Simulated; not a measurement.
# Cr2CS2 MXene monolayer in a perpendicular field

Wanted: the out-of-plane response of the Cr2CS2 MXene monolayer. A positive field points along +c.

Calculated with an electronic-structure code; plane-wave DFT, PBE-D3(BJ), built-in PAW.

## 1. Set-up

The cell holds 5 atoms: 2 S, 2 Cr and 1 C. Its edges and angles: a = 2.836 Å, b = 2.836 Å, c = 41.971 Å, α = 90.0°, β = 90.0°, γ = 120.0°. Vacuum lies along c.

## 2. Relaxing the slab

The starting cell is a guess, so the in-plane lattice and the atoms are relaxed first, with the slab cut off from its images along the normal.

input.yaml

```yaml
crystal:
  lattice:
    - [2.835976, 0.0, 0.0]
    - [-1.417988, 2.4560272605, 0.0]
    - [0.0, 0.0, 41.9713777367]
  atoms:
    - { symbol: S, position: [0.3333333333, 0.6666666667, 0.4348201318] }
    - { symbol: Cr, position: [0.6666666667, 0.3333333333, 0.4733389602], spin: 2.0 }
    - { symbol: C, position: [0.0, 0.0, 0.5] }
    - { symbol: Cr, position: [0.3333333333, 0.6666666667, 0.5266610398], spin: 2.0 }
    - { symbol: S, position: [0.6666666667, 0.3333333333, 0.5651798682] }
  periodic: [true, true, false]
magnetization:
  spin_polarized: true
kpoints:
  mp_grid: { grid: [12, 12, 1] }
hamiltonian:
  xc: pbe
  dispersion: d3bj
scf:
  occupations: { method: fermi_dirac, width: 0.05 }
  convergence: { dr2_threshold: 1.0e-09 }
relax:
  f_tol: 0.004
  max_steps: 90
  cell: {}
output:
  write_potential: true
  write_density: true
  volumetric_format: npy
```

Command:

```
dft run input.yaml --threads 2 --pin off --max-ram 3072MiB --backend cpu --events-out ev --progress --plain --runs-dir out
```

Numbers of over 12 decimals in the logs are rounded to 6 here.

The program printed:

```text
Warning: relax.cell: scf.convergence.dr2_threshold = 1e-9 eV is looser than the 2.08887294505e-10 eV advised for a relaxation that steers and ends on the stress (1e-10 eV for each atom of the cell: 5, times the square of relax.cell.stress_2d_tol = 0.05 N/m over 15.5 Å (the atoms' height at the walk's start and 5 Å past either face), 3.232e-2 GPa, over a crystal's default 0.05). What an SCF threshold leaves in a stress goes as its square root, and in the free energy as the threshold itself, and one threshold admits the most on a small cell: [figures from the program's tests cut] Set scf.convergence.dr2_threshold to 2.08887294505e-10 eV or tighter. [rest of the remark cut]
Engine: dft, x86_64-unknown-linux-gnu
Pseudopotentials: kind: paw
Pseudopotential: S, paw, valence charge 6, recommended cutoff 420 eV (normal), S.paw
Pseudopotential: Cr, paw, valence charge 14, recommended cutoff 420 eV (normal), Cr.paw
Pseudopotential: C, paw, valence charge 4, recommended cutoff 420 eV (normal), C.paw
Functional definition: PBE
  parameter kappa = 0.804
  parameter beta = 0.066725
  exchange = pbe_x(kappa = kappa, mu = beta*pi^2/3)
  correlation = pbe_c(beta = beta)
Crystal: 5 atoms, lattice volume = 292.340 Å³
Basis set: ecut = 420 eV, 5757 PW (Γ), exchange–correlation on 40×40×576 points (8 copies of the dense FFT grid, shifted against one another)
Bands: 29, of which v1, the nominal top of the filled ones, is band 22 counted from 1 (21 counted from 0)
Symmetry: 12 space group operations
Space group: P-3m1 (ITA 164), of the structure as read, at distance tolerance 6.6e-5 Å
Magnetic group: BNS 164.85 (UNI 1315), of the structure as read, at distance tolerance 6.6e-5 Å
k-points: 19 of 144
Non-local potential: S, projectors of the file, l = 0: 2, l = 1: 2, l = 2: 2
Non-local potential: Cr, projectors of the file, l = 0: 3, l = 1: 2, l = 2: 3, l = 3: 1
Non-local potential: C, projectors of the file, l = 0: 2, l = 1: 2, l = 2: 1
PAW form: soft (Blöchl's): semilocal exchange-correlation on the pseudo side does not see the compensation charge
PAW one-centre angular grid: S, 110 points (default); XC on 64 Gauss nodes
PAW one-centre angular grid: Cr, 590 points (default); XC on 64 Gauss nodes
PAW one-centre angular grid: C, 110 points (default); XC on 64 Gauss nodes
Initial density: superposition of atomic densities (neutral atoms: chi_scale 0, normalization atom)
Starting moments: Σ|m| = 4 μB on 2 of 5 sites
Initial wavefunctions: pseudopotential atomic-orbital guess
Functional: x = pbe(κ = 0.804, μ = 0.219515), c = pbe(β = 0.066725)
SCF iter   1: F=—  HF=-8821.848216 eV  |F-HF|=—  |Δ(HF+E_count)|=         —  Δρ=6.06e-2 (↑6.06e-2 ↓4.01e-2)  dr2=3.21e1  dr2_m=7.18e-1  M=2.068 μB ∫|m|=2.699 μB  β_m=0.30  ethr=3.10e-3  ⟨swp⟩=17.3  Hψ=9885  notcnv=0
Mixer restart at iter 1: flushing history
preconditioner: auto → LDOS  [metal: Δε(μ)=0.074 eV  Ē_g=8.980 eV  σ=0.050 eV  W_gap=0.32  n_scr=26 (ndim 8)  ℏωp=11.5 eV  f_vac=0.775  D(μ)=2.63/eV (n_scr^D=16)]
spin=Collinear: LDOS preconditioning applied to the charge; magnetization (m = ρ↑ − ρ↓) channel mixes plain (no charge-response kernel on spin).
SCF iter   2: F=—  HF=-8815.487601 eV  |F-HF|=—  |Δ(HF+E_count)|=    6.36e0  Δρ=3.16e-2 (↑3.16e-2 ↓2.39e-2)  dr2=1.04e1  dr2_m=2.33e-1  M=2.083 μB ∫|m|=2.804 μB  β_m=0.47  ethr=3.10e-3  ⟨swp⟩=4.3  Hψ=3109  notcnv=0  defer=33
SCF iter   3: F=—  HF=-8813.051570 eV  |F-HF|=—  |Δ(HF+E_count)|=    2.44e0  Δρ=5.48e-3 (↑5.33e-3 ↓5.48e-3)  dr2=1.07e-1  dr2_m=2.97e-2  M=1.977 μB ∫|m|=2.692 μB  β_m=0.52  ethr=3.10e-3  ⟨swp⟩=4.8  Hψ=3534  notcnv=0  defer=33
SCF iter   4: F=—  HF=-8813.164822 eV  |F-HF|=—  |Δ(HF+E_count)|=         —  Δρ=1.02e-2 (↑1.02e-2 ↓8.45e-3)  dr2=2.41e-2  dr2_m=2.25e-1  M=1.497 μB ∫|m|=1.980 μB  β_m=0.52  ethr=2.44e-4  ⟨swp⟩=4.2  Hψ=3092  notcnv=0  defer=30
SCF iter   5: F=—  HF=-8813.176724 eV  |F-HF|=—  |Δ(HF+E_count)|=   1.19e-2  Δρ=6.49e-3 (↑6.49e-3 ↓5.38e-3)  dr2=6.47e-3  dr2_m=9.26e-2  M=1.411 μB ∫|m|=1.833 μB  β_m=0.76  ethr=5.47e-5  ⟨swp⟩=2.8  Hψ=2121  notcnv=0  defer=30
SCF iter   6: F=—  HF=-8813.175546 eV  |F-HF|=—  |Δ(HF+E_count)|=   1.18e-3  Δρ=1.38e-3 (↑6.89e-4 ↓1.38e-3)  dr2=2.28e-3  dr2_m=2.70e-3  M=1.237 μB ∫|m|=1.537 μB  β_m=0.83  ethr=1.47e-5  ⟨swp⟩=3.8  Hψ=2970  notcnv=0  defer=30
SCF iter   7: F=—  HF=-8813.177279 eV  |F-HF|=—  |Δ(HF+E_count)|=   1.73e-3  Δρ=3.47e-4 (↑3.07e-4 ↓3.47e-4)  dr2=4.74e-4  dr2_m=2.35e-4  M=1.183 μB ∫|m|=1.449 μB  β_m=0.84  ethr=5.18e-6  ⟨swp⟩=4.6  Hψ=2655  notcnv=0  defer=14
SCF iter   8: F=—  HF=-8813.177442 eV  |F-HF|=—  |Δ(HF+E_count)|=   1.63e-4  Δρ=9.85e-5 (↑7.20e-5 ↓9.85e-5)  dr2=5.07e-5  dr2_m=1.08e-5  M=1.172 μB ∫|m|=1.431 μB  β_m=0.86  ethr=1.08e-6  ⟨swp⟩=3.6  Hψ=2433  notcnv=0  defer=14
SCF iter   9: F=—  HF=-8813.177497 eV  |F-HF|=—  |Δ(HF+E_count)|=   5.47e-5  Δρ=2.50e-5 (↑1.58e-5 ↓2.50e-5)  dr2=3.22e-6  dr2_m=5.46e-7  M=1.168 μB ∫|m|=1.426 μB  β_m=0.93  ethr=1.15e-7  ⟨swp⟩=3.4  Hψ=2407  notcnv=0  defer=14
SCF iter  10: F=—  HF=-8813.177502 eV  |F-HF|=—  |Δ(HF+E_count)|=   4.77e-6  Δρ=5.89e-6 (↑5.89e-6 ↓4.06e-6)  dr2=2.74e-7  dr2_m=2.74e-8  M=1.167 μB ∫|m|=1.425 μB  β_m=0.88  ethr=7.31e-9  ⟨swp⟩=3.4  Hψ=2545  notcnv=0  defer=14
SCF iter  11: F=—  HF=-8813.177502 eV  |F-HF|=—  |Δ(HF+E_count)|=   7.90e-8  Δρ=1.88e-6 (↑1.88e-6 ↓1.65e-6)  dr2=4.62e-8  dr2_m=3.94e-9  M=1.167 μB ∫|m|=1.425 μB  β_m=0.85  ethr=6.22e-10  ⟨swp⟩=3.8  Hψ=2526  notcnv=0  defer=14
SCF iter  12: F=—  HF=-8813.177502 eV  |F-HF|=—  |Δ(HF+E_count)|=   4.15e-8  Δρ=8.84e-7 (↑8.84e-7 ↓6.56e-7)  dr2=4.35e-9  dr2_m=4.44e-10  M=1.167 μB ∫|m|=1.425 μB  β_m=0.79  ethr=1.05e-10  ⟨swp⟩=3.0  Hψ=2128  notcnv=0  defer=14
SCF iter  13: F=—  HF=-8813.177502 eV  |F-HF|=—  |Δ(HF+E_count)|=   2.13e-9  Δρ=1.64e-7 (↑1.23e-7 ↓1.64e-7)  dr2=1.02e-10  dr2_m=3.93e-11  M=1.167 μB ∫|m|=1.425 μB  β_m=0.86  ethr=9.88e-12  ⟨swp⟩=4.0  Hψ=2807  notcnv=0  defer=14
SCF iter  14: F=-8813.177502 eV  HF=-8813.177502 eV  |F-HF|=1.46e-11  |Δ(HF+E_count)|=   5.21e-9  Δρ=4.54e-8 (↑4.17e-8 ↓4.54e-8)  dr2=1.83e-11  dr2_m=1.69e-12  M=1.167 μB ∫|m|=1.425 μB  ethr=1.00e-12  ⟨swp⟩=7.9  Hψ=7912  notcnv=0
SCF 1 converged in 14 iterations: F = -8813.177502 eV  dr2 = 1.83e-11
  greatest PAW one-centre occupation: 1.000 electrons in one spin orbital (limit 2), on the Cr atom at site 3 (counted from 0), in its partial waves of l = 0
[...]
iter 1 solved again at ethr=1.25e-7 eV; its pass at ethr=3.10e-3 eV (dr2=5.52e-5 eV) is discarded
SCF iter   1: F=—  HF=-8813.526417 eV  |F-HF|=—  |Δ(HF+E_count)|=         —  Δρ=1.72e-5 (↑1.72e-5 ↓1.50e-5)  dr2=2.58e-7  dr2_m=7.43e-9  M=1.532 μB ∫|m|=1.936 μB  β_m=0.65  ethr=1.25e-7  ⟨swp⟩=6.1  Hψ=14251  notcnv=0
preconditioner: auto → LDOS  [metal: Δε(μ)=0.029 eV  Ē_g=7.222 eV  σ=0.050 eV  W_gap=0.14  n_scr=22 (ndim 8)  ℏωp=10.8 eV  f_vac=0.787  D(μ)=3.98/eV (n_scr^D=18)]
spin=Collinear: LDOS preconditioning applied to the charge; magnetization (m = ρ↑ − ρ↓) channel mixes plain (no charge-response kernel on spin).
SCF iter   2: F=—  HF=-8813.526999 eV  |F-HF|=—  |Δ(HF+E_count)|=   5.82e-4  Δρ=5.98e-6 (↑5.98e-6 ↓5.23e-6)  dr2=1.85e-8  dr2_m=8.88e-10  M=1.532 μB ∫|m|=1.936 μB  β_m=0.58  ethr=5.87e-10  ⟨swp⟩=4.4  Hψ=3285  notcnv=0
SCF iter   3: F=—  HF=-8813.527141 eV  |F-HF|=—  |Δ(HF+E_count)|=   1.42e-4  Δρ=1.45e-6 (↑1.45e-6 ↓1.24e-6)  dr2=3.30e-9  dr2_m=1.09e-10  M=1.532 μB ∫|m|=1.936 μB  β_m=0.53  ethr=4.20e-11  ⟨swp⟩=5.0  Hψ=3132  notcnv=0
SCF iter   4: F=—  HF=-8813.527157 eV  |F-HF|=—  |Δ(HF+E_count)|=   1.62e-5  Δρ=3.14e-7 (↑3.14e-7 ↓2.70e-7)  dr2=1.66e-10  dr2_m=7.85e-12  M=1.532 μB ∫|m|=1.936 μB  β_m=0.65  ethr=7.50e-12  ⟨swp⟩=3.8  Hψ=2164  notcnv=0
iter 5 met the thresholds in force, and the SCF goes on: an eigenvalue changes by 0.60 meV, over its tolerance of 0.05 meV (output.eigenvalues, Limitations)
SCF iter   5: F=-8813.527159 eV  HF=-8813.527159 eV  |F-HF|=7.37e-8  |Δ(HF+E_count)|=   1.84e-6  Δρ=8.24e-8 (↑8.24e-8 ↓6.56e-8)  dr2=8.12e-11  dr2_m=8.65e-13  M=1.532 μB ∫|m|=1.936 μB  β_m=0.74  ethr=1.00e-12  ⟨swp⟩=12.0  Hψ=9067  notcnv=0
iter 6 met the thresholds in force, and the SCF goes on: an eigenvalue changes by 0.37 meV, over its tolerance of 0.05 meV (output.eigenvalues, Limitations)
SCF iter   6: F=-8813.527159 eV  HF=-8813.527159 eV  |F-HF|=1.03e-8  |Δ(HF+E_count)|=   6.33e-8  Δρ=4.97e-8 (↑4.97e-8 ↓2.36e-8)  dr2=2.11e-11  dr2_m=7.64e-13  M=1.532 μB ∫|m|=1.936 μB  β_m=1.00  ethr=1.00e-12  ⟨swp⟩=8.0  Hψ=6486  notcnv=0
Mixer restart at iter 6: flushing history
SCF iter   7: F=-8813.527159 eV  HF=-8813.527159 eV  |F-HF|=9.64e-11  |Δ(HF+E_count)|=   1.04e-8  Δρ=5.54e-8 (↑5.54e-8 ↓3.50e-8)  dr2=3.89e-11  dr2_m=3.79e-13  M=1.532 μB ∫|m|=1.936 μB  β_m=1.00  ethr=1.00e-12  ⟨swp⟩=7.9  Hψ=6605  notcnv=0  κ⁻¹=1.0e0(r=1)
SCF iter   8: F=-8813.527159 eV  HF=-8813.527159 eV  |F-HF|=1.00e-10  |Δ(HF+E_count)|=  6.00e-11  Δρ=2.35e-8 (↑2.35e-8 ↓1.54e-8)  dr2=2.66e-11  dr2_m=1.67e-13  M=1.532 μB ∫|m|=1.936 μB  ethr=1.00e-12  ⟨swp⟩=7.2  Hψ=6058  notcnv=0
SCF 10 converged in 8 iterations: F = -8813.527159 eV  dr2 = 2.66e-11
relax step  10: F+E_penalty+E_count = -8813.52715900 eV  Δ(F+E_penalty+E_count) = -2.037e-4 eV  max|allowed force component| = 2.538e-4 eV/Å  Δτ_max = 0.0000 Å  P = +0.000 N/m  Ω = 329.106 Å³  fix = [c, alpha, beta]  reactions: c +0.000 N/m  stress off target by 4.09e-5 N/m on what of the cell is left free  SCF on the basis re-selected at this cell (its energy is not comparable with the rows above)  (8 SCF iters)
basis re-selected at this cell: Δ(F+E_penalty+E_count) = -2.037e-4 eV, ΔP = -0.001 N/m vs the last step (what re-selecting the basis moved, of the pressure what is left beyond the Pulay correction that the steps carried, after the strain that the cell walked since its last selection, with what the two solves' SCF thresholds leave and, on support functions, any second-order correction that the steps lacked; it is no m [...]
WARN: The output density's exchange-correlation potential varies sharply where the density is thin. Do not read a vacuum level from v_tot or v_xc, or from such a field of the output density. On a cell that repeats whose density bears no net charge and no dipole along the vacuum's axis use v_es (v_loc + v_h of the components); under efield.dipole_correction with no amplitude use v_es + v_field, which holds any externa [...]
an SCF from antiferromagnetic starting moments (0.00, -2.00, 0.00, 2.00, 0.00 Bohr magnetons, atom by atom) was not made, so that it is not known whether that order lies lower: the deck asks for what bars it, or types moments that do (magnetization.spin_polarized, in the input reference, names some of the keys), or the run goes by scf.lower_state_search: light, the default, which as a rule tries one only behind a clo [...]
SCF converged after 8 iterations
an eigenvalue changed by more than its tolerance at an iteration that met the thresholds in force, so the SCF went on 2 times, its first undamped step at iteration 6: the last check found none over its tolerance
Magnetization: 1.5318 μB (22.7659 up, 21.2341 down)
Absolute magnetization: 1.9360 μB (∫|ρ↑−ρ↓|, with the PAW one-centre terms)
Spin contamination: 0.0422 ħ² per cell (⟨S²⟩ above its minimum at these occupations)
Per-site moments (μB) at R_I (Å): [(-0.044437, 0.958679), (0.741574, 0.831877), (-0.072596, 0.831877), (0.741574, 0.831877), (-0.044437, 0.958679)]
Free energy (F): -8813.527159 eV
Harris-Foulkes:  -8813.527159 eV  (|F-HF|=1.00e-10)
Internal energy: -8813.495754 eV  (E = F + TS)
E sigma→0 (E₀):  -8813.511456 eV
Entropy (-TS):   -0.031405 eV (-6.281 meV/atom)
Fermi energy:    -5.366407 eV
--- Per-component energies (eV) ---
  E_band       = -1197.949579
  E_kinetic    = 991.409044
  E_local      = -195718.969101  (includes V_loc(G=0)·N_el)
  E_nonlocal   = 240.919018
  E_hartree    = 97187.727496
  E_xc         = -523.650050
  E_vxc        = -593.641736  (∫ρ·V_xc dr)
  E_paw        = -3688.528300  (= ΣΔE_a)
  E_vpaw       = -493.121356  (= ΣTr[D̂ρ^β])
  E_aug_tail   = 0.000752  (compensation charges beyond the density's cutoff)
  E_ewald      = 92699.102389
  E_disp       = -1.507001  (pairwise vdW)
  E_smearing   = -0.031405  (= −TS)
  E_closure    = 0.000000  (closes the sum)
  Σ components = -8813.527159   (vs F -8813.527159, Δ=0.00e0)
--- Forces (eV/Å), atoms counted from 1 ---
  atom   1  S     -0.00000000    -0.00000000     0.00002552
  atom   2  Cr     0.00000000    -0.00000000    -0.00025376
  atom   3  C     -0.00000000    -0.00000000     0.00000000
  atom   4  Cr    -0.00000000     0.00000000     0.00025376
  atom   5  S      0.00000000     0.00000000    -0.00002552
  max |Σ_I F_I| component: 2.89e-18 eV/Å
--- 2D stress c σ (N/m, compression-positive) ---
        0.000041      -0.000000      -0.000000
        0.000000       0.000041      -0.000000
       -0.000000      -0.000000       0.000000
  P = ½ c Tr σ = 0.0000 N/m
--- Band table (eV; the first three rows and the last of 38) ---
  k-point 0 ↑: bands = [... 18 lower, -7.0602, -7.0602, -6.5810, -5.6020, -5.6020, -4.3209, -4.3209, -3.4425, ... 3 higher]
  k-point 1 ↑: bands = [... 18 lower, -7.2104, -7.1062, -6.6568, -5.6351, -5.5801, -4.5914, -4.2494, -3.4497, ... 3 higher]
  k-point 2 ↑: bands = [... 18 lower, -7.3251, -7.2587, -6.9182, -5.7692, -5.5968, -4.8557, -4.1695, -4.0904, ... 3 higher]
  k-point 18 ↓: bands = [... 18 lower, -8.6179, -8.6179, -5.2177, -4.9736, -4.9736, -4.0385, -4.0385, -3.8528, ... 3 higher]
  the weakly bound empty levels are not read free of the cell's end (no_gap_told)
--- Relaxed structure (8 steps of the walk, 8 accepted, 2 SCFs on fresh bases) ---
  F+E_penalty+E_count = -8813.52715900 eV   max|allowed force component| = 2.538e-4 eV/Å   (the final SCF, on the basis selected at the relaxed cell)
  cell:  # Å, volume = 329.1058 Å³
    - [3.009025, 0.0, 0]
    - [-1.504513, 2.605892, 0]
    - [0, 0, 41.9713777367]
  atoms:
    - { symbol: S, position: [0.333333, 0.666667, 0.438817] }
    - { symbol: Cr, position: [0.666667, 0.333333, 0.475599] }
    - { symbol: C, position: [0, 0, 0.5] }
    - { symbol: Cr, position: [0.333333, 0.666667, 0.524401] }
    - { symbol: S, position: [0.666667, 0.333333, 0.561183] }
```

Run time: 85 s. Hardware: 2 threads of Intel Xeon Platinum 8559C (Emerald Rapids), shared host; peak memory 0.85 GiB; 2.8 min of CPU time.

The steps of the relaxation:

| step | energy less that of the first step (eV) | largest force component (eV/Å) | volume (Å³) |
| --- | --- | --- | --- |
| 1 | 0.0000 | 0.0869 | 292.34 |
| 2 | -0.2560 | 0.1887 | 310.71 |
| 3 | -0.3304 | 0.0952 | 330.46 |
| 4 | -0.3346 | 0.0742 | 327.67 |
| 5 | -0.3351 | 0.0111 | 327.84 |
| 6 | -0.3351 | 0.0012 | 327.91 |
| 7* | -0.3493 | 0.0039 | 327.91 |
| 8 | -0.3495 | 0.0010 | 328.96 |
| 9 | -0.3495 | 0.0003 | 329.11 |
| 10* | -0.3497 | 0.0003 | 329.11 |

Relaxation steps marked * repeat the geometry before them on a plane-wave basis chosen anew for their cell, so energy and pressure can jump there.

The run keeps the 12 symmetry operations that it works with, so distortions that break them were not tested.

| cell as run | before | after | change |
| --- | --- | --- | --- |
| a (Å) | 2.836 | 3.009 | +6.1 % |
| b (Å) | 2.836 | 3.009 | +6.1 % |

The atoms that moved most (Å, along periodic axes as changes of fractional coordinates times the final cell, across vacuum about the mean position):

| atom | dx | dy | dz | length |
| --- | --- | --- | --- | --- |
| S1 | 0.000 | 0.000 | 0.168 | 0.168 |
| S5 | 0.000 | 0.000 | -0.168 | 0.168 |
| Cr2 | 0.000 | 0.000 | 0.095 | 0.095 |
| Cr4 | 0.000 | 0.000 | -0.095 | 0.095 |

Final coordinates:

```xyz
5
Lattice="3.0090 0.0000 0.0000 -1.5045 2.6059 0.0000 0.0000 0.0000 41.9714" Properties=species:S:1:pos:R:3
S     0.0000    1.7373   18.4178
Cr    1.5045    0.8686   19.9615
C     0.0000    0.0000   20.9857
Cr    0.0000    1.7373   22.0098
S     1.5045    0.8686   23.5536
```

This step gave:

```
energy at zero smearing : -8813.5115 eV
total moment            : 1.532 μB
site moments            : -0.04444, 0.7416, -0.07260, 0.7416, -0.04444 μB
```

Site moment by atom:

| atom | site moment (μB) |
| --- | --- |
| S1 | -0.044 |
| Cr2 | 0.742 |
| C3 | -0.073 |
| Cr4 | 0.742 |
| S5 | -0.044 |

The lattice constant a goes from 2.836 to 3.009 Å.

(Continued in part 2 of 2.)

[Logs are printed without paths, hosts, clocks, repeated set-up lines and the standing remarks that a program may print on its own settings, such as how far it seeks lower states.]

[Hosts, paths, dates, database ids (printed as entryN), source tags and the programs' standing remarks are cut or masked in the printed files.]

[Maps of the electrostatic potential energy from the program leave out the sawtooth potential of an applied field or a dipole correction, so their vacuum need not be flat; planar profiles and work functions include it.]
